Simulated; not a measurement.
## 4-layer 1T-PtS2 (AA) in a perpendicular field

Wanted: the out-of-plane response of the 4-layer 1T-PtS2 (AA). A positive field points along +c.

Method: plane-wave DFT, PBE-D3(BJ), built-in PAW (set soft_1); PAW set soft_1.

## Step 1: Starting point

The cell holds 12 atoms: 8 S and 4 Pt. Cell: a = 3.570 Å, b = 3.570 Å, c = 65.156 Å, α = 90.0°, β = 90.0°, γ = 120.0°. Regions: layer 1: 1T-PtS2, 3 atoms (2 S and 1 Pt); layer 2: 1T-PtS2, 3 atoms (2 S and 1 Pt); layer 3: 1T-PtS2, 3 atoms (2 S and 1 Pt); layer 4: 1T-PtS2, 3 atoms (2 S and 1 Pt). Vacuum lies along c.

Structure file:

```cif
data_structure
_symmetry_space_group_name_H-M 'P 1'
_symmetry_Int_Tables_number 1
_cell_length_a 3.5700
_cell_length_b 3.5700
_cell_length_c 65.1563
_cell_angle_alpha 90.000
_cell_angle_beta 90.000
_cell_angle_gamma 120.000
_cell_volume 719.16
loop_
_atom_site_label
_atom_site_type_symbol
_atom_site_fract_x
_atom_site_fract_y
_atom_site_fract_z
_atom_site_occupancy
S1 S 0.66667 0.33333 0.36911 1
Pt2 Pt 0.00000 0.00000 0.38457 1
S3 S 0.33333 0.66667 0.40002 1
S4 S 0.66667 0.33333 0.44607 1
Pt5 Pt 0.00000 0.00000 0.46152 1
S6 S 0.33333 0.66667 0.47698 1
S7 S 0.66667 0.33333 0.52302 1
Pt8 Pt 0.00000 0.00000 0.53848 1
S9 S 0.33333 0.66667 0.55393 1
S10 S 0.66667 0.33333 0.59998 1
Pt11 Pt 0.00000 0.00000 0.61543 1
S12 S 0.33333 0.66667 0.63089 1
```

## Step 2: Relaxation

The starting cell is a guess, so the in-plane lattice and the atoms are relaxed first, with the slab cut off from its images along the normal.

input.yaml reads:

```yaml
crystal:
  lattice:
    - [3.57, 0.0, 0.0]
    - [-1.785, 3.0917106915, 0.0]
    - [0.0, 0.0, 65.1563455755]
  atoms:
    - { symbol: S, position: [0.6666666667, 0.3333333333, 0.3691121684] }
    - { symbol: Pt, position: [0.0, 0.0, 0.3845679646] }
    - { symbol: S, position: [0.3333333333, 0.6666666667, 0.4000237608] }
    - { symbol: S, position: [0.6666666667, 0.3333333333, 0.4460668587] }
    - { symbol: Pt, position: [0.0, 0.0, 0.4615226549] }
    - { symbol: S, position: [0.3333333333, 0.6666666667, 0.476978451] }
    - { symbol: S, position: [0.6666666667, 0.3333333333, 0.523021549] }
    - { symbol: Pt, position: [0.0, 0.0, 0.5384773451] }
    - { symbol: S, position: [0.3333333333, 0.6666666667, 0.5539331413] }
    - { symbol: S, position: [0.6666666667, 0.3333333333, 0.5999762392] }
    - { symbol: Pt, position: [0.0, 0.0, 0.6154320354] }
    - { symbol: S, position: [0.3333333333, 0.6666666667, 0.6308878316] }
  periodic: [true, true, false]
kpoints:
  mp_grid: { grid: [12, 12, 1] }
hamiltonian:
  xc: pbe
  dispersion: d3bj
  pseudopotentials: { kind: paw, paw: { folder: soft_1 } }
scf:
  occupations: { method: fermi_dirac, width: 0.05 }
  convergence: { dr2_threshold: 1.0e-09 }
relax:
  f_tol: 0.004
  max_steps: 90
  cell: {}
output:
  write_potential: true
  write_density: true
  volumetric_format: npy
```

Command:

```bash
$ dft run input.yaml --threads 4 --pin off --max-ram 8192MiB --backend cpu --events-out ev --progress --plain --runs-dir out
```

Numbers of over 12 decimals in the logs are rounded to 6 here.

The program printed:

```text
Warning: relax.cell: scf.convergence.dr2_threshold = 1e-9 eV is looser than the 1.63924161742e-10 eV advised for a relaxation that steers and ends on the stress (1e-10 eV for each atom of the cell: 12, times the square of relax.cell.stress_2d_tol = 0.05 N/m over 27.1 Å (the atoms' height at the walk's start and 5 Å past either face), 1.848e-2 GPa, over a crystal's default 0.05). What an SCF threshold leaves in a stress goes as its square root, and in the free energy as the threshold itself, and one threshold admits the most on a small cell: [figures from the program's tests cut] Set scf.convergence.dr2_threshold to 1.63924161742e-10 eV or tighter. [rest of the remark cut]
Engine: dft, aarch64-unknown-linux-gnu
Pseudopotentials: kind: paw
Pseudopotential: S, paw, valence charge 6, recommended cutoff 420 eV (normal), soft_1/S.paw
Pseudopotential: Pt, paw, valence charge 18, recommended cutoff 420 eV (normal), soft_1/Pt.paw
Functional definition: PBE
  parameter kappa = 0.804
  parameter beta = 0.066725
  exchange = pbe_x(kappa = kappa, mu = beta*pi^2/3)
  correlation = pbe_c(beta = beta)
Crystal: 12 atoms, lattice volume = 719.157 Å³
Basis set: ecut = 420 eV, 13831 PW (Γ), exchange–correlation on 48×48×900 points (8 copies of the dense FFT grid, shifted against one another)
Bands: 72, of which v1, the nominal top of the filled ones, is band 60 counted from 1 (59 counted from 0)
Symmetry: 12 space group operations
Space group: P-3m1 (ITA 164), of the structure as read, at distance tolerance 9.0e-5 Å
k-points: 19 of 144
Non-local potential: S, projectors of the file, l = 0: 2, l = 1: 2, l = 2: 1
Non-local potential: Pt, projectors of the file, l = 0: 3, l = 1: 2, l = 2: 2, l = 3: 1
PAW form: soft (Blöchl's): semilocal exchange-correlation on the pseudo side does not see the compensation charge
PAW one-centre angular grid: S, 110 points (default); XC on 64 Gauss nodes
PAW one-centre angular grid: Pt, 590 points (default); XC on 64 Gauss nodes
Initial density: superposition of atomic densities (neutral atoms: chi_scale 0, normalization atom)
Initial wavefunctions: pseudopotential atomic-orbital guess
Functional: x = pbe(κ = 0.804, μ = 0.219515), c = pbe(β = 0.066725)
SCF iter   1: F=—  HF=-57327.163898 eV  |F-HF|=—  |Δ(HF+E_count)|=         —  Δρ=5.65e-2  dr2=2.74e1  ethr=3.10e-3  ⟨swp⟩=20.7  Hψ=11445  notcnv=0
preconditioner: auto → Resta (q_TF=auto, 2.024 Å⁻¹)  ε∞=2.9  [insulator: Δε(μ)=1.477 eV  Ē_g=9.346 eV  σ=0.050 eV  W_gap=1.00  n_scr=40 (ndim 8)  ℏωp=13.0 eV  f_vac=0.684  D(μ)=0.00/eV (n_scr^D=0)  ε∞_Penn≈2.9  vacuum switching on, ρ_ref=6.3e-3 e/Å³]
SCF iter   2: F=—  HF=-57322.825532 eV  |F-HF|=—  |Δ(HF+E_count)|=    4.34e0  Δρ=2.53e-2  dr2=6.20e0  ethr=3.10e-3  ⟨swp⟩=5.0  Hψ=4382  notcnv=0  defer=73
SCF iter   3: F=—  HF=-57321.560104 eV  |F-HF|=—  |Δ(HF+E_count)|=    1.27e0  Δρ=1.12e-2  dr2=3.14e-1  ethr=3.10e-3  ⟨swp⟩=4.0  Hψ=3294  notcnv=0  defer=67
SCF iter   4: F=—  HF=-57321.556935 eV  |F-HF|=—  |Δ(HF+E_count)|=   3.17e-3  Δρ=1.51e-3  dr2=2.38e-2  ethr=2.61e-4  ⟨swp⟩=3.7  Hψ=3216  notcnv=0  defer=67
SCF iter   5: F=—  HF=-57321.555251 eV  |F-HF|=—  |Δ(HF+E_count)|=   1.68e-3  Δρ=5.84e-4  dr2=1.52e-2  ethr=1.99e-5  ⟨swp⟩=4.1  Hψ=3302  notcnv=0  defer=67
SCF iter   6: F=—  HF=-57321.553735 eV  |F-HF|=—  |Δ(HF+E_count)|=   1.52e-3  Δρ=2.19e-4  dr2=5.15e-4  ethr=1.27e-5  ⟨swp⟩=2.7  Hψ=1958  notcnv=0  defer=70
SCF iter   7: F=—  HF=-57321.553984 eV  |F-HF|=—  |Δ(HF+E_count)|=   2.49e-4  Δρ=9.47e-5  dr2=1.72e-4  ethr=4.29e-7  ⟨swp⟩=3.5  Hψ=3316  notcnv=0  defer=72
SCF iter   8: F=—  HF=-57321.553960 eV  |F-HF|=—  |Δ(HF+E_count)|=   2.43e-5  Δρ=3.85e-5  dr2=2.93e-5  ethr=1.43e-7  ⟨swp⟩=3.2  Hψ=2373  notcnv=0  defer=72
SCF iter   9: F=—  HF=-57321.553930 eV  |F-HF|=—  |Δ(HF+E_count)|=   3.07e-5  Δρ=2.00e-5  dr2=1.06e-5  ethr=2.44e-8  ⟨swp⟩=3.2  Hψ=2964  notcnv=0  defer=72
SCF iter  10: F=—  HF=-57321.554113 eV  |F-HF|=—  |Δ(HF+E_count)|=   1.84e-4  Δρ=9.87e-6  dr2=1.84e-6  ethr=8.81e-9  ⟨swp⟩=2.4  Hψ=2140  notcnv=0  defer=72
SCF iter  11: F=—  HF=-57321.554113 eV  |F-HF|=—  |Δ(HF+E_count)|=   8.23e-8  Δρ=2.77e-6  dr2=8.81e-8  ethr=1.54e-9  ⟨swp⟩=3.4  Hψ=2843  notcnv=0  defer=72
SCF iter  12: F=—  HF=-57321.554113 eV  |F-HF|=—  |Δ(HF+E_count)|=   3.82e-8  Δρ=6.88e-7  dr2=2.75e-9  ethr=7.34e-11  ⟨swp⟩=3.3  Hψ=3125  notcnv=0  defer=72
SCF iter  13: F=-57321.554113 eV  HF=-57321.554113 eV  |F-HF|=4.09e-9  |Δ(HF+E_count)|=   9.77e-9  Δρ=2.57e-7  dr2=4.98e-10  ethr=1.00e-12  ⟨swp⟩=13.6  Hψ=12539  notcnv=0
SCF 1 converged in 13 iterations: F = -57321.554113 eV  dr2 = 4.98e-10
  greatest PAW one-centre occupation: 1.000 electrons in one spin orbital (limit 2), on the Pt atom at site 7 (counted from 0), in its partial waves of l = 0
relax step   1: F+E_penalty+E_count = -57321.55411310 eV  Δ(F+E_penalty+E_count) = +0.000e0 eV  max|allowed force component| = 3.090e0 eV/Å  Δτ_max = 0.0000 Å  P = +38.619 N/m  Ω = 719.157 Å³  fix = [c, alpha, beta]  reactions: c +0.000 N/m  (13 SCF iters, accepted)
Crystal: 12 atoms, lattice volume = 725.349 Å³
Basis set: ecut = 420 eV, 13951 PW (Γ), exchange–correlation on 48×48×900 points (8 copies of the dense FFT grid, shifted against one another)
Initial density: handed on by an earlier stage of this run
Initial wavefunctions: those handed on with the density
iter 1 solved again at ethr=2.44e-4 eV; its pass at ethr=3.10e-3 eV (dr2=2.93e-1 eV) is discarded
SCF iter   1: F=—  HF=-57324.141413 eV  |F-HF|=—  |Δ(HF+E_count)|=         —  Δρ=8.60e-3  dr2=3.27e-1  ethr=2.44e-4  ⟨swp⟩=3.6  Hψ=10622  notcnv=0
preconditioner: auto → Resta (q_TF=auto, 2.021 Å⁻¹)  ε∞=3.3  [insulator: Δε(μ)=0.709 eV  Ē_g=8.608 eV  σ=0.050 eV  W_gap=1.00  n_scr=40 (ndim 8)  ℏωp=12.9 eV  f_vac=0.682  D(μ)=0.01/eV (n_scr^D=0)  ε∞_Penn≈3.3  vacuum switching on, ρ_ref=5.4e-3 e/Å³]
SCF iter   2: F=—  HF=-57324.090115 eV  |F-HF|=—  |Δ(HF+E_count)|=   5.13e-2  Δρ=4.75e-3  dr2=1.09e-1  ethr=2.44e-4  ⟨swp⟩=3.5  Hψ=2495  notcnv=0
SCF iter   3: F=—  HF=-57324.083004 eV  |F-HF|=—  |Δ(HF+E_count)|=   7.11e-3  Δρ=2.30e-3  dr2=5.31e-2  ethr=9.06e-5  ⟨swp⟩=3.4  Hψ=3179  notcnv=0  defer=19
SCF iter   4: F=—  HF=-57324.080231 eV  |F-HF|=—  |Δ(HF+E_count)|=   2.77e-3  Δρ=8.23e-4  dr2=2.65e-2  ethr=4.43e-5  ⟨swp⟩=3.3  Hψ=2521  notcnv=0  defer=31
SCF iter   5: F=—  HF=-57324.078112 eV  |F-HF|=—  |Δ(HF+E_count)|=   2.12e-3  Δρ=3.58e-4  dr2=6.75e-4  ethr=2.21e-5  ⟨swp⟩=2.1  Hψ=1735  notcnv=0  defer=31
SCF iter   6: F=—  HF=-57324.078538 eV  |F-HF|=—  |Δ(HF+E_count)|=   4.26e-4  Δρ=2.24e-4  dr2=1.75e-3  ethr=5.63e-7  ⟨swp⟩=3.8  Hψ=3474  notcnv=0  defer=31
[...]
relax step   4: F+E_penalty+E_count = -57324.19126265 eV  Δ(F+E_penalty+E_count) = -2.050e-2 eV  max|allowed force component| = 5.546e-2 eV/Å  Δτ_max = 0.1312 Å  P = +0.628 N/m  Ω = 715.063 Å³  energy of the carried Pulay correction = +4.487e-4 eV  fix = [c, alpha, beta]  reactions: c +0.000 N/m  (14 SCF iters, accepted)
[...]
relax step   5: F+E_penalty+E_count = -57324.20011988 eV  Δ(F+E_penalty+E_count) = -8.857e-3 eV  max|allowed force component| = 1.375e-2 eV/Å  Δτ_max = 0.1951 Å  P = -0.067 N/m  Ω = 720.139 Å³  energy of the carried Pulay correction = -1.072e-4 eV  fix = [c, alpha, beta]  reactions: c -0.000 N/m  (14 SCF iters, accepted)
[...]
relax step   6: F+E_penalty+E_count = -57324.20021588 eV  Δ(F+E_penalty+E_count) = -9.599e-5 eV  max|allowed force component| = 1.608e-2 eV/Å  Δτ_max = 0.0179 Å  P = -0.007 N/m  Ω = 719.879 Å³  energy of the carried Pulay correction = -7.882e-5 eV  fix = [c, alpha, beta]  reactions: c -0.000 N/m  (10 SCF iters, accepted)
[...]
relax step   7: F+E_penalty+E_count = -57324.20041078 eV  Δ(F+E_penalty+E_count) = -1.949e-4 eV  max|allowed force component| = 1.054e-3 eV/Å  Δτ_max = 0.0093 Å  P = +0.006 N/m  Ω = 719.911 Å³  energy of the carried Pulay correction = -8.238e-5 eV  fix = [c, alpha, beta]  reactions: c +0.000 N/m  (9 SCF iters, accepted)
Initial wavefunctions: pseudopotential atomic-orbital guess (no wavefunctions were taken with the density)
iter 1 solved again at ethr=4.28e-7 eV; its pass at ethr=3.10e-3 eV (dr2=5.13e-4 eV) is discarded
SCF iter   1: F=—  HF=-57324.198732 eV  |F-HF|=—  |Δ(HF+E_count)|=         —  Δρ=3.82e-5  dr2=2.55e-7  ethr=4.28e-7  ⟨swp⟩=6.3  Hψ=17698  notcnv=0
eigensolver tolerance schedule: the retry pair's looser diagonalisation over-reported the residual by 2014.27 of it (diagonalisation noise at 0.39 of the residual, at the tolerance the schedule requests for it); recorded, not acted on — ethr = c·dr2/N_el stays at c = 1.0e-1
preconditioner: auto → LDOS  [insulator: Δε(μ)=0.497 eV  Ē_g=8.611 eV  σ=0.050 eV  W_gap=0.97  n_scr=40 (ndim 8)  ℏωp=13.0 eV  f_vac=0.695  D(μ)=0.04/eV (n_scr^D=2)  ε∞_Penn≈3.3  β→1.0]
SCF iter   2: F=—  HF=-57324.200483 eV  |F-HF|=—  |Δ(HF+E_count)|=   1.75e-3  Δρ=3.40e-6  dr2=1.98e-7  ethr=2.12e-10  ⟨swp⟩=6.0  Hψ=5697  notcnv=0  defer=1
SCF iter   3: F=—  HF=-57324.200463 eV  |F-HF|=—  |Δ(HF+E_count)|=   1.93e-5  Δρ=2.81e-6  dr2=1.36e-7  ethr=1.65e-10  ⟨swp⟩=3.8  Hψ=3020  notcnv=0  defer=1
SCF iter   4: F=—  HF=-57324.200480 eV  |F-HF|=—  |Δ(HF+E_count)|=   1.70e-5  Δρ=1.05e-6  dr2=2.80e-8  ethr=1.13e-10  ⟨swp⟩=2.4  Hψ=1961  notcnv=0  defer=1
SCF iter   5: F=—  HF=-57324.200482 eV  |F-HF|=—  |Δ(HF+E_count)|=   1.46e-6  Δρ=5.03e-7  dr2=3.05e-9  ethr=2.33e-11  ⟨swp⟩=3.3  Hψ=2537  notcnv=0  defer=1
SCF iter   6: F=-57324.200483 eV  HF=-57324.200482 eV  |F-HF|=3.24e-7  |Δ(HF+E_count)|=   5.22e-7  Δρ=1.67e-7  dr2=1.88e-10  ethr=1.00e-12  ⟨swp⟩=18.9  Hψ=13700  notcnv=0
SCF 8 converged in 6 iterations: F = -57324.200483 eV  dr2 = 1.88e-10
relax step   8: F+E_penalty+E_count = -57324.20048255 eV  Δ(F+E_penalty+E_count) = -7.177e-5 eV  max|allowed force component| = 1.042e-3 eV/Å  Δτ_max = 0.0000 Å  P = -0.015 N/m  Ω = 719.911 Å³  fix = [c, alpha, beta]  reactions: c -0.000 N/m  stress off target by 1.55e-2 N/m on what of the cell is left free  SCF on the basis re-selected at this cell (its energy is not comparable with the rows above)  (6 SCF iters)
basis re-selected at this cell: Δ(F+E_penalty+E_count) = -7.177e-5 eV, ΔP = -0.021 N/m vs the last step (what re-selecting the basis moved, of the pressure what is left beyond the Pulay correction that the steps carried, after the strain that the cell walked since its last selection, with what the two solves' SCF thresholds leave and, on support functions, any second-order correction that the steps lacked; it is no m [...]
WARN: The output density's exchange-correlation potential varies sharply where the density is thin. Do not read a vacuum level from v_tot or v_xc, or from such a field of the output density. On a cell that repeats whose density bears no net charge and no dipole along the vacuum's axis use v_es (v_loc + v_h of the components); under efield.dipole_correction with no amplitude use v_es + v_field, which holds any externa [...]
SCF converged after 6 iterations
Free energy (F): -57324.200483 eV
Harris-Foulkes:  -57324.200482 eV  (|F-HF|=3.24e-7)
Internal energy: -57324.199728 eV  (E = F + TS)
E sigma→0 (E₀):  -57324.200105 eV
Entropy (-TS):   -0.000755 eV (-0.063 meV/atom)
Fermi energy:    -5.109200 eV
--- Per-component energies (eV) ---
  E_band       = -3245.977888
  E_kinetic    = 3225.467061
  E_local      = -1206294.032635  (includes V_loc(G=0)·N_el)
  E_nonlocal   = 1088.108708
  E_hartree    = 600913.340886
  E_xc         = -1639.512148
  E_vxc        = -1746.225065  (∫ρ·V_xc dr)
  E_paw        = -42801.810880  (= ΣΔE_a)
  E_vpaw       = -1345.983456  (= ΣTr[D̂ρ^β])
  E_aug_tail   = 0.004445  (compensation charges beyond the density's cutoff)
  E_ewald      = 588189.062389
  E_disp       = -4.827554  (pairwise vdW)
  E_smearing   = -0.000755  (= −TS)
  E_closure    = -0.000000  (closes the sum)
  Σ components = -57324.200483   (vs F -57324.200483, Δ=0.00e0)
--- Forces (eV/Å), atoms counted from 1 ---
  atom   1  S      0.00000000    -0.00000000     0.00008992
  atom   2  Pt     0.00000000     0.00000000    -0.00023771
  atom   3  S     -0.00000000     0.00000000     0.00021076
  atom   4  S      0.00000000    -0.00000000    -0.00104211
  atom   5  Pt     0.00000000     0.00000000    -0.00050544
  atom   6  S     -0.00000000     0.00000000    -0.00049396
  atom   7  S      0.00000000    -0.00000000     0.00049396
  atom   8  Pt    -0.00000000    -0.00000000     0.00050544
  atom   9  S     -0.00000000     0.00000000     0.00104211
  atom  10  S      0.00000000    -0.00000000    -0.00021076
  atom  11  Pt     0.00000000    -0.00000000     0.00023771
  atom  12  S     -0.00000000     0.00000000    -0.00008992
  max |Σ_I F_I| component: 2.08e-17 eV/Å
--- 2D stress c σ (N/m, compression-positive) ---
       -0.015465       0.000000       0.000000
       -0.000000      -0.015465       0.000000
        0.000000       0.000000      -0.000000
  P = ½ c Tr σ = -0.0155 N/m
--- Band table (eV; the first three rows and the last of 19) ---
  k-point 0: bands = [... 56 lower, -6.6486, -6.3789, -5.8528, -5.2937, -3.7416, -3.7416, -3.4325, -3.4325, ... 8 higher]
  k-point 1: bands = [... 56 lower, -6.5902, -5.8661, -5.5950, -5.3539, -3.9913, -3.8881, -3.7972, -3.5516, ... 8 higher]
  k-point 2: bands = [... 56 lower, -6.5591, -6.0716, -5.7032, -5.4328, -4.2917, -4.1594, -4.1414, -4.0911, ... 8 higher]
  k-point 18: bands = [... 56 lower, -7.1401, -7.1401, -6.9636, -6.9636, -4.7659, -4.7659, -4.3400, -4.3400, ... 8 higher]
  the weakly bound empty levels are not read free of the cell's end (no_gap_told)
--- Relaxed structure (7 steps of the walk, 7 accepted, 1 SCFs on fresh bases) ---
  F+E_penalty+E_count = -57324.20048255 eV   max|allowed force component| = 1.042e-3 eV/Å   (the final SCF, on the basis selected at the relaxed cell)
  cell:  # Å, volume = 719.9113 Å³
    - [3.571871, 0.0, 0]
    - [-1.785936, 3.093331, 0]
    - [0, 0, 65.1563455755]
  atoms:
    - { symbol: S, position: [0.666667, 0.333333, 0.372877] }
    - { symbol: Pt, position: [0, 0, 0.391837] }
    - { symbol: S, position: [0.333333, 0.666667, 0.410300] }
    - { symbol: S, position: [0.666667, 0.333333, 0.445408] }
    - { symbol: Pt, position: [0, 0, 0.464026] }
    - { symbol: S, position: [0.333333, 0.666667, 0.482630] }
    - { symbol: S, position: [0.666667, 0.333333, 0.517370] }
    - { symbol: Pt, position: [0, 0, 0.535974] }
    - { symbol: S, position: [0.333333, 0.666667, 0.554592] }
    - { symbol: S, position: [0.666667, 0.333333, 0.589700] }
    - { symbol: Pt, position: [0, 0, 0.608163] }
    - { symbol: S, position: [0.333333, 0.666667, 0.627123] }
```

Elapsed: 2.3 min, on 4 threads of Arm Neoverse V2, shared host; peak memory 1.9 GiB; 9 min of CPU time.

The steps of the relaxation:

| step | energy less that of the first step (eV) | largest force component (eV/Å) | volume (Å³) |
| --- | --- | --- | --- |
| 1 | 0.0000 | 3.0898 | 719.16 |
| 2 | -2.5243 | 0.4186 | 725.35 |
| 3 | -2.6167 | 0.1218 | 710.15 |
| 4 | -2.6372 | 0.0555 | 715.06 |
| 5 | -2.6460 | 0.0137 | 720.14 |
| 6 | -2.6461 | 0.0161 | 719.88 |
| 7 | -2.6463 | 0.0011 | 719.91 |
| 8* | -2.6464 | 0.0010 | 719.91 |

Relaxation steps marked * repeat the geometry before them on a plane-wave basis chosen anew for their cell, so energy and pressure can jump there.

The run keeps the 12 symmetry operations that it works with, so distortions that break them were not tested.

| cell as run | before | after | change |
| --- | --- | --- | --- |
| a (Å) | 3.570 | 3.572 | +0.1 % |
| b (Å) | 3.570 | 3.572 | +0.1 % |

The atoms that moved most (Å, along periodic axes as changes of fractional coordinates times the final cell, across vacuum about the mean position):

| atom | dx | dy | dz | length |
| --- | --- | --- | --- | --- |
| S10 | 0.000 | 0.000 | -0.670 | 0.670 |
| S3 | 0.000 | 0.000 | 0.670 | 0.670 |
| Pt2 | 0.000 | 0.000 | 0.474 | 0.474 |
| Pt11 | 0.000 | 0.000 | -0.474 | 0.474 |
| S6 | 0.000 | 0.000 | 0.368 | 0.368 |
| S7 | 0.000 | 0.000 | -0.368 | 0.368 |
| S12 | 0.000 | 0.000 | -0.245 | 0.245 |
| S1 | 0.000 | 0.000 | 0.245 | 0.245 |

Numbers from this step:

| Property | Result |
| --- | --- |
| energy at zero smearing | -57324.2001 eV |

The lattice constant a goes from 3.570 to 3.572 Å.

(Continued in part 2 of 2.)

[Logs are printed without paths, hosts, clocks, repeated set-up lines and the standing remarks that a program may print on its own settings, such as how far it seeks lower states.]

[Hosts, paths, dates, database ids (printed as entryN), source tags and the programs' standing remarks are cut or masked in the printed files.]

[Maps of the electrostatic potential energy from the program leave out the sawtooth potential of an applied field or a dipole correction, so their vacuum need not be flat; planar profiles and work functions include it.]
